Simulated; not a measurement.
# Settings and their price: rutile SnO2, size series (48 atoms)

The cell holds 48 atoms: 16 Sn and 32 O. Its edges and angles: a = 9.474 Å, b = 9.474 Å, c = 6.372 Å, α = 90.0°, β = 90.0°, γ = 90.0°. It derives from SnO2 (rutile), repeated 2×2×2. Rutile SnO2 (cell 4.737, 4.737, 3.186, 90, 90, 90), 2 x 2 x 2 conventional cells; ideal positions.

Geometry: as in the input.

Reference run: Kohn-Sham DFT, PBE, PAW (set soft_2), plane waves, cutoff 420 eV, k-mesh 1×1×2, fixed occupations.

* r.m.s. force component: 0.1124 eV/Å
* pressure: 10.96 GPa
* gap (highest filled to lowest empty level): 1.279 eV
* SCF cycles: 7
* time: 28 s on 4 threads of Arm Neoverse N1, shared host

**Question.** The same geometry is run again with each of these changes. How far do the results move, and how long does each run take?
- Γ point alone
- charge -1 (smearing 0.025 eV, spin polarised)
- functional BLYP
- dispersion D3(BJ)

Differences are against the plane-wave reference (Kohn-Sham DFT, PBE, PAW (set soft_2), plane waves), whose r.m.s. force component is 0.112 eV/Å. Energies are set beside the reference only for runs with its functional, potentials and electron count. Times are for 4 threads of Arm Neoverse N1, shared host. The reference's time includes ELF and grids, which some other runs skip.

```csv
run,"Δ force, r.m.s. (meV/Å)",share of r.m.s. force (%),Δ energy (meV/atom),Δ pressure (GPa),Δ gap (eV),cycles,time,host memory (GiB)
reference,-,-,-,-,-,7,28 s,1.6
Γ point alone,61.4,54.6,84.9,0.315,-0.0368,7,16 s,0.72
"charge -1 (smearing 0.025 eV, spin polarised)",38.9,34.6,-,-,-,12,48 s,2.4
functional BLYP,33.4,29.7,-,5.64,0.0361,7,44 s,1.6
dispersion D3(BJ),2.39,2.13,-,-3.12,0,7,30 s,1.6
```

Among the changes of functional, dispersion, potentials or spin set against this reference, functional BLYP moves the forces most, by 33 meV/Å r.m.s. (30 %). The setting Γ point alone changes forces by 61 meV/Å r.m.s. 

[Logs are printed without paths, hosts, clocks, repeated set-up lines and the standing remarks that a program may print on its own settings, such as how far it seeks lower states.]

[Hosts, paths, dates, database ids (printed as entryN), source tags and the programs' standing remarks are cut or masked in the printed files.]
